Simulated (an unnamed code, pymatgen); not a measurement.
## Powder patterns of Li3Sc2 with pymatgen

Aim: the powder lines of Li3Sc2, from the structure by a short script. A made-up structure: cell and coordinates come from a PBEsol relaxation of a made-up starting structure.

Library: pymatgen 2026.9.24; kinematic powder X-ray diffraction, neutral independent atoms without anomalous dispersion, Lorentz-polarisation factor of an unpolarised beam without monochromator. For the neutron runs: kinematic powder neutron diffraction, constant wavelength, bound coherent scattering lengths of natural elements, Lorentz factor 1/(sin² θ cos θ), nuclear scattering alone.

## Run 1: Cu Kα (mean) X-rays, λ = 1.54184 Å

Contents of run.py:

```python
from pymatgen.analysis.diffraction.xrd import XRDCalculator
from pymatgen.core import Lattice, Structure

s = Structure.from_spacegroup(
    "R-3m", Lattice.hexagonal(4.89885, 14.92262),
    ["Sc", "Li", "Li"],
    [[0, 0, 0.78825],
     [0, 0, 0],
     [2/3, 1/3, 0.74447]], tol=1e-3)
print(s.composition.formula, "|", len(s), "sites | density %.3f g/cm^3" % s.density)
calc = XRDCalculator(wavelength="CuKa", debye_waller_factors={"Sc": 0.5, "Li": 0.74})
pat = calc.get_pattern(s, two_theta_range=(5, 90))
print("2theta      d       I   hkl x multiplicity")
for tt, d, i, hkls in zip(pat.x, pat.d_hkls, pat.y, pat.hkls):
    if i >= 0.5:
        print("%7.3f %7.4f %7.2f  " % (tt, d, i) + " ".join("(" + " ".join(map(str, h["hkl"])) + ")x%d" % h["multiplicity"] for h in hkls))
```

```console
$ python run.py
```

```text
Li9 Sc6 | 15 sites | density 1.779 g/cm^3
2theta      d       I   hkl x multiplicity
 17.832  4.9742   41.03  (0 0 0 3)x2
 21.779  4.0808    8.40  (1 0 -1 1)x12
 24.131  3.6880  100.00  (1 0 -1 2)x12
 31.945  2.8016   23.79  (1 0 -1 4)x12
 36.114  2.4871    0.59  (0 0 0 6)x2
 36.690  2.4494   68.94  (2 -1 -1 0)x6
 36.820  2.4410   59.82  (1 0 -1 5)x12
 41.076  2.1974   24.66  (2 -1 -1 3)x12
 43.071  2.1002    1.19  (2 0 -2 1)x12
 44.398  2.0404   16.59  (2 0 -2 2)x12
 47.747  1.9048   15.56  (1 0 -1 7)x12
 49.425  1.8440    5.98  (2 0 -2 4)x12
 52.430  1.7452    1.08  (2 -1 -1 6)x12
 52.958  1.7290   18.44  (2 0 -2 5)x12
 53.676  1.7076    1.42  (1 0 -1 8)x12
 55.414  1.6581    3.13  (0 0 0 9)x2
 57.833  1.5943    0.85  (3 -1 -2 1)x24
 58.910  1.5677   12.45  (3 -1 -2 2)x24
 61.687  1.5037    6.34  (2 0 -2 7)x12
 63.107  1.4732    5.10  (3 -1 -2 4)x24
 66.068  1.4142    9.72  (3 0 -3 0)x6
 66.154  1.4126   16.98  (3 -1 -2 5)x24
 66.410  1.4077    5.45  (1 0 -1 10)x12
 66.782  1.4008    0.66  (2 0 -2 8)x12
 68.314  1.3731    9.01  (2 -1 -1 9)x12
 69.046  1.3603    4.12  (3 0 -3 3)x12
 73.256  1.2921    1.40  (1 0 -1 11)x12
 73.968  1.2815    6.79  (3 -1 -2 7)x24
 76.623  1.2436    0.89  (0 0 0 12)x2
 78.022  1.2247    5.47  (4 -2 -2 0)x6
 78.342  1.2205    3.08  (2 0 -2 10)x12
 78.690  1.2160    0.76  (3 -1 -2 8)x24
[... 7 lines left out ...]
```

Run time: 1.2 s on 4 threads of Arm Neoverse V2, with other jobs on the host, peak memory 0.16 GiB.

39 lines are printed; the strongest is 012 at 24.13° (d = 3.688 Å).

## Run 2: neutrons of λ = 1.594 Å

run.py:

```python
from pymatgen.analysis.diffraction.neutron import NDCalculator
from pymatgen.core import Lattice, Structure

s = Structure.from_spacegroup(
    "R-3m", Lattice.hexagonal(4.89885, 14.92262),
    ["Sc", "Li", "Li"],
    [[0, 0, 0.78825],
     [0, 0, 0],
     [2/3, 1/3, 0.74447]], tol=1e-3)
print(s.composition.formula, "|", len(s), "sites | density %.3f g/cm^3" % s.density)
calc = NDCalculator(wavelength=1.594, debye_waller_factors={"Sc": 0.81, "Li": 0.95})
pat = calc.get_pattern(s, two_theta_range=(0, 90))
print("2theta      d       I   hkl x multiplicity")
for tt, d, i, hkls in zip(pat.x, pat.d_hkls, pat.y, pat.hkls):
    if i >= 1:
        print("%7.3f %7.4f %7.2f  " % (tt, d, i) + " ".join("(" + " ".join(map(str, h["hkl"])) + ")x%d" % h["multiplicity"] for h in hkls))
```

```console
$ python run.py
```

```text
Li9 Sc6 | 15 sites | density 1.779 g/cm^3
2theta      d       I   hkl x multiplicity
 18.440  4.9742   32.43  (0 0 0 3)x2
 22.525  4.0808    9.80  (1 0 -1 1)x12
 24.961  3.6880  100.00  (1 0 -1 2)x12
 33.056  2.8016   18.82  (1 0 -1 4)x12
 37.977  2.4494   24.41  (2 -1 -1 0)x6
 38.113  2.4410   20.72  (1 0 -1 5)x12
 42.531  2.1974   37.55  (2 -1 -1 3)x12
 44.605  2.1002    2.57  (2 0 -2 1)x12
 45.985  2.0404   30.30  (2 0 -2 2)x12
 49.468  1.9048   34.62  (1 0 -1 7)x12
 51.216  1.8440    8.10  (2 0 -2 4)x12
 54.897  1.7290   10.39  (2 0 -2 5)x12
 55.647  1.7076    2.94  (1 0 -1 8)x12
 57.460  1.6581    4.02  (0 0 0 9)x2
 59.986  1.5943    2.95  (3 -1 -2 1)x24
 61.112  1.5677   35.68  (3 -1 -2 2)x24
 64.016  1.5037   21.56  (2 0 -2 7)x12
 65.503  1.4732   10.36  (3 -1 -2 4)x24
 68.607  1.4142    8.19  (3 0 -3 0)x6
 68.697  1.4126   13.98  (3 -1 -2 5)x24
 68.966  1.4077    4.08  (1 0 -1 10)x12
 69.357  1.4008    1.99  (2 0 -2 8)x12
 70.965  1.3731   16.64  (2 -1 -1 9)x12
 71.735  1.3603   14.41  (3 0 -3 3)x12
 76.166  1.2921    1.88  (1 0 -1 11)x12
 76.916  1.2815   31.64  (3 -1 -2 7)x24
 79.719  1.2436    5.01  (0 0 0 12)x2
 81.199  1.2247    6.27  (4 -2 -2 0)x6
 81.537  1.2205    3.14  (2 0 -2 10)x12
 81.906  1.2160    3.04  (3 -1 -2 8)x24
 84.165  1.1892   11.23  (4 -2 -2 3)x12
 85.600  1.1730    1.64  (4 -1 -3 1)x24
[... 2 lines left out ...]
```

It took 1.2 s on 4 threads of Arm Neoverse V2, on a shared host, peak memory 0.16 GiB.

34 lines are printed; the strongest is 012 at 24.96° (d = 3.688 Å).

## Run 3: Co Kα1 X-rays, λ = 1.78896 Å

Contents of sample.cif:

```cif
data_sample
_cell_length_a 4.89885
_cell_length_b 4.89885
_cell_length_c 14.92262
_cell_angle_alpha 90.0000
_cell_angle_beta 90.0000
_cell_angle_gamma 120.0000
_space_group_name_H-M_alt 'R-3m'
_space_group_IT_number 166
loop_
_space_group_symop_operation_xyz
  'x,y,z'
  '-x,-y,-z'
  '-y,x-y,z'
  'y,-x+y,-z'
  '-x+y,-x,z'
  'x-y,x,-z'
  'y,x,-z'
  '-y,-x,z'
  'x-y,-y,-z'
  '-x+y,y,z'
  '-x,-x+y,-z'
  'x,x-y,z'
  'x+666667/1000000,y+333333/1000000,z+333333/1000000'
  '-x+666667/1000000,-y+333333/1000000,-z+333333/1000000'
  '-y+666667/1000000,x-y+333333/1000000,z+333333/1000000'
  'y+666667/1000000,-x+y+333333/1000000,-z+333333/1000000'
  '-x+y+666667/1000000,-x+333333/1000000,z+333333/1000000'
  'x-y+666667/1000000,x+333333/1000000,-z+333333/1000000'
  'y+666667/1000000,x+333333/1000000,-z+333333/1000000'
  '-y+666667/1000000,-x+333333/1000000,z+333333/1000000'
  'x-y+666667/1000000,-y+333333/1000000,-z+333333/1000000'
  '-x+y+666667/1000000,y+333333/1000000,z+333333/1000000'
  '-x+666667/1000000,-x+y+333333/1000000,-z+333333/1000000'
  'x+666667/1000000,x-y+333333/1000000,z+333333/1000000'
  'x+333333/1000000,y+666667/1000000,z+666667/1000000'
  '-x+333333/1000000,-y+666667/1000000,-z+666667/1000000'
  '-y+333333/1000000,x-y+666667/1000000,z+666667/1000000'
  'y+333333/1000000,-x+y+666667/1000000,-z+666667/1000000'
  '-x+y+333333/1000000,-x+666667/1000000,z+666667/1000000'
  'x-y+333333/1000000,x+666667/1000000,-z+666667/1000000'
  'y+333333/1000000,x+666667/1000000,-z+666667/1000000'
  '-y+333333/1000000,-x+666667/1000000,z+666667/1000000'
  'x-y+333333/1000000,-y+666667/1000000,-z+666667/1000000'
  '-x+y+333333/1000000,y+666667/1000000,z+666667/1000000'
  '-x+333333/1000000,-x+y+666667/1000000,-z+666667/1000000'
  'x+333333/1000000,x-y+666667/1000000,z+666667/1000000'
loop_
_atom_site_label
_atom_site_type_symbol
_atom_site_fract_x
_atom_site_fract_y
_atom_site_fract_z
_atom_site_occupancy
  Sc1 Sc 0.000000 0.000000 0.78825 1
  Li1 Li 0.000000 0.000000 0.000000 1
  Li2 Li 0.666667 0.333333 0.74447 1
```

Contents of run.py:

```python
from pymatgen.analysis.diffraction.xrd import XRDCalculator
from pymatgen.core import Structure

s = Structure.from_file("sample.cif")
print(s.composition.formula, "|", len(s), "sites | density %.3f g/cm^3" % s.density)
calc = XRDCalculator(wavelength="CoKa1")
pat = calc.get_pattern(s, two_theta_range=(10, 95))
from math import pi
print("  2theta        Q        d        I  hkl")
for tt, d, i, hkls in zip(pat.x, pat.d_hkls, pat.y, pat.hkls):
    if i >= 0.1:
        print(f"{tt:8.3f} {2 * pi / d:8.4f} {d:8.4f} {i:8.2f}  " + " ".join("(" + " ".join(map(str, h["hkl"])) + ")x%d" % h["multiplicity"] for h in hkls))
```

```console
$ python run.py
```

```text
Li9 Sc6 | 15 sites | density 1.779 g/cm^3
  2theta        Q        d        I  hkl
  20.719   1.2632   4.9742    41.12  (0 0 0 3)x2
  25.323   1.5397   4.0808     8.41  (1 0 -1 1)x12
  28.073   1.7037   3.6880   100.00  (1 0 -1 2)x12
  37.239   2.2427   2.8016    23.78  (1 0 -1 4)x12
  42.157   2.5263   2.4871     0.59  (0 0 0 6)x2
  42.837   2.5652   2.4494    69.12  (2 -1 -1 0)x6
  42.992   2.5740   2.4410    59.98  (1 0 -1 5)x12
  48.040   2.8593   2.1974    24.62  (2 -1 -1 3)x12
  50.417   2.9918   2.1002     1.18  (2 0 -2 1)x12
  52.002   3.0794   2.0404    16.58  (2 0 -2 2)x12
  56.014   3.2985   1.9048    15.60  (1 0 -1 7)x12
  58.034   3.4073   1.8440     6.04  (2 0 -2 4)x12
  61.667   3.6003   1.7452     1.11  (2 -1 -1 6)x12
  62.307   3.6339   1.7290    18.92  (2 0 -2 5)x12
  63.179   3.6796   1.7076     1.45  (1 0 -1 8)x12
  65.295   3.7895   1.6581     3.22  (0 0 0 9)x2
  68.254   3.9409   1.5943     0.88  (3 -1 -2 1)x24
  69.578   4.0078   1.5677    12.91  (3 -1 -2 2)x24
  73.006   4.1786   1.5037     6.67  (2 0 -2 7)x12
  74.770   4.2650   1.4732     5.47  (3 -1 -2 4)x24
  78.471   4.4430   1.4142    10.80  (3 0 -3 0)x6
  78.579   4.4481   1.4126    18.89  (3 -1 -2 5)x24
  78.901   4.4634   1.4077     6.08  (1 0 -1 10)x12
  79.369   4.4855   1.4008     0.73  (2 0 -2 8)x12
  81.302   4.5760   1.3731    10.17  (2 -1 -1 9)x12
  82.230   4.6191   1.3603     4.64  (3 0 -3 3)x12
  87.616   4.8626   1.2921     1.69  (1 0 -1 11)x12
  88.535   4.9031   1.2815     8.13  (3 -1 -2 7)x24
  91.993   5.0526   1.2436     1.12  (0 0 0 12)x2
  93.373   5.1110   1.2293     0.36  (3 0 -3 6)x12
  93.833   5.1303   1.2247     7.21  (4 -2 -2 0)x6
  94.256   5.1480   1.2205     4.09  (2 0 -2 10)x12
[... 1 lines left out ...]
```

It took 1.2 s on 4 threads of Arm Neoverse V2, with other jobs on the host, peak memory 0.18 GiB.

33 lines are printed; the strongest is 012 at 28.07° (d = 3.688 Å).

**Reading.** The cell of run 1 is trigonal, R-3m. All indices obey -h+k+l=3n, so the lattice is rhombohedrally centred (R). The space group sets no further condition on zones or rows. Absences alone leave R3, R-3, R32, R3m and R-3m; intensities must choose among them. pymatgen writes hexagonal indices with four numbers and prints one member of each family of equal d, which need not be the member that the centring allows; its multiplicities count absent members too.

[Logs are printed without paths, hosts, clocks, repeated set-up lines and the standing remarks that a program may print on its own settings, such as how far it seeks lower states.]

[A formula made up here can match a known compound.]
